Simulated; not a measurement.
# 1T-HfS2 bilayer (AA) in a perpendicular field, part 3 of 4

What dipole does a perpendicular field induce in the 1T-HfS2 bilayer (AA), and does the gap follow? A positive field points along +c.

Plane-wave DFT, RPBE-D3(BJ), built-in PAW (set soft_1); PAW set soft_1.

So far, gap along the path (eV): step 3 (atoms held, field 0) 0.499; step 5 (field -0.03 V/Å) 0.498; step 6 (field 0.15 V/Å) 0.480; step 7 (field 0.25 V/Å) 0.452; step 8 (field -0.25 V/Å) 0.452.

### Step 9. Response, atoms held

This step: plane-wave DFT, RPBE-D3(BJ), built-in PAW (set soft_1); response to a field along the normal, atoms held; PAW set soft_1.

The dipoles give the slope, and the difference of two potentials shows where the field is screened.

This step gave:

```yaml
equivalent_conductor_thickness_p_eps_0ae: 9.709 Å
distance_between_the_outer_atoms: 8.347 Å
```

Dipole of the cell against applied field:

```
applied field (V/Å)  dipole of the cell (e·Å)
             -0.250                    -0.137
             -0.030                   -0.0164
              0.000                   -4.6e-7
              0.030                    0.0164
              0.150                    0.0821
              0.250                     0.137
```

Local field over the applied field, running mean. From the potentials at -0.03 and 0.03 V/Å; running mean over 2.5 Å. Local field over applied field against z:

z (Å), local field over applied field and a bar:
```
      4.5      0.999 ##############################
      5.0      0.997 ##############################
      5.5      0.992 ##############################
      6.0      0.976 #############################
      6.5      0.934 ############################
      7.0      0.839 #########################
      7.5      0.683 ####################
      8.0      0.505 ##############
      8.5      0.328 #########
      9.0      0.180 ####
      9.5      0.091 #
     10.0      0.058 
     10.5      0.047 
     11.0      0.050 
     11.5      0.069 #
     12.0      0.108 ##
     12.5      0.146 ###
     13.0      0.163 ####
     13.5      0.160 ####
     14.0      0.136 ###
     14.5      0.094 ##
     15.0      0.062 
     15.5      0.048 
     16.0      0.049 
     16.5      0.065 #
     17.0      0.111 ##
     17.5      0.220 #####
     18.0      0.381 ###########
     18.5      0.560 ################
     19.0      0.735 ######################
     19.5      0.875 ##########################
     20.0      0.951 ############################
     20.5      0.983 #############################
     21.0      0.994 ##############################
     21.5      0.998 ##############################
     22.0      0.999 ##############################
```

The induced electron density oscillates, so the rows of the table below give means over windows of 2.78 Å about each position, cut where the curve ends. Its maxima inside the range that stand out by 2 % of the span (Å: e/Å³ per V/Å): 8.1: 0.00390, 11.0: 6.2e-4, 13.8: 0.00177, 16.4: 7.1e-4. Its minima: 10.0: -7.1e-4, 12.6: -0.00177, 15.4: -6.2e-4, 18.3: -0.00390.

Electrons, planar mean, per unit field. The induced electron density by z; means over each step:

```
z (Å)  induced electron density (e/Å³ per V/Å)
 5.49                                   1.2e-4
 8.27                                  0.00182
11.05                                  -2.0e-4
13.83                                   1.8e-4
16.61                                  -5.0e-4
19.39                                 -0.00142
22.17                                  -1.1e-5
```

The smaller of the gaps on the path and on the k-mesh, counted as 0 under 0.03 eV. Gap against applied field:

```
applied field (V/Å)  gap (eV)
             -0.250     0.452
             -0.030     0.498
              0.000     0.499
              0.030     0.498
              0.150     0.480
              0.250     0.452
```

By hand: between -0.03 and 0.03 V/Å the dipole changes by 0.03283 e·Å, a slope of 0.5472 e·Å²/V. A perfect conductor of thickness t has p = ε₀AEt, so t = 180.95 × 0.5472 / 10.199 = 9.71 Å (e/ε₀ = 180.95 V·Å, A in Å²).

The induced dipole is that of a conductor 9.71 Å thick.

### Step 10. Relaxing in the field, field 0.1 V/Å

This step: plane-wave DFT, RPBE-D3(BJ), built-in PAW (set soft_1); PAW set soft_1.

Now the atoms may follow the field. A weak field makes forces of meV/Å to tens of meV/Å, so the force tolerance is set well below the usual one.

The input, input.yaml:

```yaml
crystal:
  lattice:
    - [3.4316636894, 0.0, 0.0]
    - [-1.7158318447, 2.9719079322, 0.0]
    - [0.0, 0.0, 26.3473469373]
  atoms:
    - { symbol: S, position: [0.6666666667, 0.3333333333, 0.3415903704] }
    - { symbol: Hf, position: [0.0, 0.0, 0.3986619572] }
    - { symbol: S, position: [0.3333333333, 0.6666666667, 0.4554911319] }
    - { symbol: S, position: [0.6666666667, 0.3333333333, 0.5445088681] }
    - { symbol: Hf, position: [0.0, 0.0, 0.6013380428] }
    - { symbol: S, position: [0.3333333333, 0.6666666667, 0.6584096296] }
kpoints:
  mp_grid: { grid: [12, 12, 1] }
hamiltonian:
  xc: rpbe
  dispersion: d3bj
  pseudopotentials: { kind: paw, paw: { folder: soft_1 } }
scf:
  occupations: { method: fermi_dirac, width: 0.05 }
  convergence: { dr2_threshold: 1.0e-10 }
efield:
  axis: 3
  dipole_correction: true
  ramp_position: 0.9526
  ramp_width: 0.0949
  amplitude: 0.1
relax:
  f_tol: 0.001
  max_steps: 60
output:
  write_potential: true
  write_density: true
  volumetric_format: npy
```

On the command line:

```bash
$ dft run input.yaml --threads 4 --pin off --max-ram 6144MiB --backend cpu --events-out ev --progress --plain --runs-dir out
```

Numbers of over 12 decimals in the logs are rounded to 6 here.

Log:

```text
[...]
Crystal: 6 atoms, lattice volume = 268.706 Å³
Basis set: ecut = 420 eV, 5261 PW (Γ), exchange–correlation on 48×48×360 points (8 copies of the dense FFT grid, shifted against one another)
Bands: 46, of which v1, the nominal top of the filled ones, is band 38 counted from 1 (37 counted from 0)
Symmetry: 6 space group operations
k-points: 19 of 144 (time reversal used)
[...]
SCF iter   1: F=—  HF=-35112.007924 eV  |F-HF|=—  |Δ(HF+E_count)|=         —  Δρ=3.53e-2  dr2=4.63e0  ethr=3.10e-3  p=0.059 e·Å  D=3.98e-2 V/Å  ΔV_dip=-1.05 eV  dr2_dipole=5.21e-4  V_vac-E_F(+/−)=7.58/6.31 eV  ⟨swp⟩=11.3  Hψ=4492  notcnv=0  defer=7
[...]
SCF iter  16: F=-35110.666180 eV  HF=-35110.666180 eV  |F-HF|=4.37e-11  |Δ(HF+E_count)|=  2.40e-10  Δρ=8.44e-8  dr2=4.64e-11  ethr=1.00e-12  p=0.055 e·Å  D=3.69e-2 V/Å  ΔV_dip=-0.97 eV  dr2_dipole=7.02e-13  V_vac-E_F(+/−)=6.22/4.87 eV  ⟨swp⟩=8.1  Hψ=5198  notcnv=0
SCF 1 converged in 16 iterations: F = -35110.666180 eV  dr2 = 4.64e-11
[...]
relax step   1: F+E_penalty+E_count = -35110.66618002 eV  Δ(F+E_penalty+E_count) = +0.000e0 eV  max|allowed force component| = 3.393e-2 eV/Å  Δτ_max = 0.0000 Å  (16 SCF iters, accepted)
[...]
SCF iter   9: F=-35110.666214 eV  HF=-35110.666214 eV  |F-HF|=2.91e-11  |Δ(HF+E_count)|=  1.02e-10  Δρ=9.85e-8  dr2=2.34e-11  ethr=1.00e-12  p=0.056 e·Å  D=3.78e-2 V/Å  ΔV_dip=-0.99 eV  dr2_dipole=3.32e-13  V_vac-E_F(+/−)=6.21/4.89 eV  ⟨swp⟩=8.0  Hψ=5448  notcnv=0
SCF 2 converged in 9 iterations: F = -35110.666214 eV  dr2 = 2.34e-11
relax step   2: F+E_penalty+E_count = -35110.66621434 eV  Δ(F+E_penalty+E_count) = -3.432e-5 eV  max|allowed force component| = 1.638e-2 eV/Å  Δτ_max = 0.0020 Å  (9 SCF iters, accepted)
SCF iter   1: F=—  HF=-35110.666356 eV  |F-HF|=—  |Δ(HF+E_count)|=         —  Δρ=4.78e-5  dr2=1.52e-5  ethr=5.63e-7  p=0.056 e·Å  D=3.78e-2 V/Å  ΔV_dip=-0.99 eV  dr2_dipole=6.36e-6  V_vac-E_F(+/−)=6.21/4.89 eV  ⟨swp⟩=2.0  Hψ=1365  notcnv=0  defer=43
[...]
SCF iter   8: F=-35110.666225 eV  HF=-35110.666225 eV  |F-HF|=4.37e-11  |Δ(HF+E_count)|=  1.96e-10  Δρ=1.31e-7  dr2=3.49e-11  ethr=1.00e-12  p=0.056 e·Å  D=3.75e-2 V/Å  ΔV_dip=-0.99 eV  dr2_dipole=3.36e-15  V_vac-E_F(+/−)=6.21/4.88 eV  ⟨swp⟩=8.1  Hψ=5615  notcnv=0
SCF 3 converged in 8 iterations: F = -35110.666225 eV  dr2 = 3.49e-11
relax step   3: F+E_penalty+E_count = -35110.66622531 eV  Δ(F+E_penalty+E_count) = -1.097e-5 eV  max|allowed force component| = 8.328e-4 eV/Å  Δτ_max = 0.0011 Å  (8 SCF iters, accepted)
[...]
the band table was solved once a step of the walk had ended and its energy, with any forces and stress, was formed, with the checks that follow a solve (4973 applications of the Hamiltonian). They found nothing against the state; the energy, forces and stress were not computed again (output.eigenvalues in the input reference)
SCF converged after 8 iterations
Free energy (F): -35110.666225 eV
[...]
Internal energy: -35110.666024 eV  (E = F + TS)
E sigma→0 (E₀):  -35110.666125 eV
Entropy (-TS):   -0.000201 eV (-0.033 meV/atom)
Fermi energy:    1.650024 eV
Dipole field:    D = 0.037473 V/Å  (p = 0.055645 e·Å, saw-weighted, corrected)
Work function:   not extracted (applied field tilts the vacuum); planar V_es + V_field profile in the machine report
[...]
--- Forces (eV/Å), atoms counted from 1 ---
  atom   1  S      0.00000000    -0.00000000    -0.00009897
  atom   2  Hf    -0.00000000     0.00000000    -0.00002228
  atom   3  S     -0.00000000     0.00000000     0.00083365
  atom   4  S      0.00000000    -0.00000000    -0.00034621
  atom   5  Hf     0.00000000    -0.00000000    -0.00049132
  atom   6  S     -0.00000000     0.00000000     0.00013002
  max |Σ_I F_I| component: 4.90e-6 eV/Å
--- Band table (eV; the first three rows and the last of 19) ---
  k-point 0: bands = [... 34 lower, 1.1706, 1.1706, 1.4247, 1.4247, 3.3183, 3.3183, 3.4059, 3.4059, ... 4 higher]
  k-point 1: bands = [... 34 lower, 0.8291, 0.9131, 0.9905, 1.1990, 3.2881, 3.3658, 3.6139, 3.7024, ... 4 higher]
  k-point 2: bands = [... 34 lower, 0.1376, 0.4687, 0.7805, 0.9023, 2.9908, 3.0622, 4.2141, 4.2179, ... 4 higher]
  k-point 18: bands = [... 34 lower, -1.1319, -0.8856, -0.8723, -0.6189, 4.4246, 4.5847, 4.5956, 4.6073, ... 4 higher]
--- Relaxed structure (3 steps of the walk, 3 accepted, 0 SCFs on fresh bases) ---
  F+E_penalty+E_count = -35110.66622531 eV   max|allowed force component| = 8.328e-4 eV/Å
  atoms:
    - { symbol: S, position: [0.666667, 0.333333, 0.341567] }
    - { symbol: Hf, position: [0, 0, 0.398698] }
    - { symbol: S, position: [0.333333, 0.666667, 0.455479] }
    - { symbol: S, position: [0.666667, 0.333333, 0.544497] }
    - { symbol: Hf, position: [0, 0, 0.601371] }
    - { symbol: S, position: [0.333333, 0.666667, 0.658387] }
```

Elapsed: 19 s, on 4 threads of Arm Neoverse V1, shared host; peak memory 0.64 GiB; 73 s of CPU time.

No atom moved by 0.005 Å in the relaxation.

Numbers from this step:

* energy at zero smearing: -35110.6661 eV
* dipole along the normal: 0.05565 e·Å

The relaxation took 3 steps and lowered the energy by 4.5e-5 eV; the largest force on the free atoms ends at 8.3e-4 eV/Å.

The dipole is 0.0556 e·Å, and the gap on the mesh 0.492 eV.

### Step 11. Relaxing in the field, field -0.1 V/Å

The opposite sign, again from the field-free geometry; the difference of the two cancels what relaxes without a field.

input.yaml: that of step 10 with these lines changed.

```diff
@@ -26,3 +26,3 @@
   ramp_width: 0.0949
-  amplitude: 0.1
+  amplitude: -0.1
 relax:
```

Log:

```text
[...]
Crystal: 6 atoms, lattice volume = 268.706 Å³
Basis set: ecut = 420 eV, 5261 PW (Γ), exchange–correlation on 48×48×360 points (8 copies of the dense FFT grid, shifted against one another)
Bands: 46, of which v1, the nominal top of the filled ones, is band 38 counted from 1 (37 counted from 0)
Symmetry: 6 space group operations
k-points: 19 of 144 (time reversal used)
[...]
F+E_penalty+E_count = -35110.66622532 eV   max|allowed force component| = 8.328e-4 eV/Å
  atoms:
    - { symbol: S, position: [0.666667, 0.333333, 0.341613] }
    - { symbol: Hf, position: [0, 0, 0.398629] }
    - { symbol: S, position: [0.333333, 0.666667, 0.455503] }
    - { symbol: S, position: [0.666667, 0.333333, 0.544521] }
    - { symbol: Hf, position: [0, 0, 0.601302] }
    - { symbol: S, position: [0.333333, 0.666667, 0.658433] }
[key lines of the parts left out:]
SCF converged after 8 iterations
Free energy (F): -35110.666225 eV
Fermi energy:    1.650188 eV
Dipole field:    D = -0.037473 V/Å  (p = -0.055645 e·Å, saw-weighted, corrected)
```

Elapsed: 19 s, on 4 threads; peak memory 0.64 GiB.

No atom moved by 0.005 Å in the relaxation.

Numbers from this step:

* dipole along the normal: -0.05565 e·Å

The relaxation took 3 steps and lowered the energy by 4.5e-5 eV; the largest force on the free atoms ends at 8.3e-4 eV/Å.

The dipole is -0.0556 e·Å, and the gap on the mesh 0.492 eV.

### Step 12. Response, atoms relaxed

This step: plane-wave DFT, RPBE-D3(BJ), built-in PAW (set soft_1); response to a field along the normal, atoms relaxed; PAW set soft_1.

The same analysis on the two relaxed runs holds the ionic part too; their mesh is coarser, so small differences from the held value can come from that.

Numbers from this step:

```
equivalent conductor thickness p/(ε₀AE) : 9.873 Å
```

The dipole of the cell by applied field:

```
applied field (V/Å)  dipole of the cell (e·Å)
            -0.1000                   -0.0556
             0.1000                    0.0556
```

Local field over the applied field, running mean. From the potentials at -0.1 and 0.1 V/Å; running mean over 2.5 Å. The local field over applied field by z:

```
z (Å)  local field over applied field
    5                           0.997
    6                           0.975
    7                           0.810
    8                           0.541
    9                           0.192
   10                         -0.0322
   11                         -0.0609
   12                           0.114
   13                           0.205
   14                           0.178
   15                          0.0141
   16                         -0.0516
   17                           0.104
   18                           0.459
   19                           0.712
   20                           0.948
   21                           0.994
   22                           0.999
```

Electrons, planar mean, per unit field. Table of induced electron density by z:

z (Å), induced electron density (e/Å³ per V/Å) and a bar from the least value:
```
        5     0.0000 ##############
        6     0.0001 ##############
        7     0.0009 ##############
        8     0.0054 ################
        9    -0.0001 ##############
       10    -0.0356 
       11     0.0358 ############################
       12     0.0003 ##############
       13    -0.0014 #############
       14     0.0014 ##############
       15    -0.0079 ###########
       16     0.0413 ##############################
       17     0.0022 ###############
       18    -0.0059 ############
       19    -0.0019 #############
       20    -0.0002 ##############
       21     0.0000 ##############
       22     0.0000 ##############
```

The induced dipole is that of a conductor 9.87 Å thick.

(Continued in part 4 of 4.)

[Logs are printed without paths, hosts, clocks, repeated set-up lines and the standing remarks that a program may print on its own settings, such as how far it seeks lower states.]

[Hosts, paths, dates, database ids (printed as entryN), source tags and the programs' standing remarks are cut or masked in the printed files.]

[Maps of the electrostatic potential energy from the program leave out the sawtooth potential of an applied field or a dipole correction, so their vacuum need not be flat; planar profiles and work functions include it.]
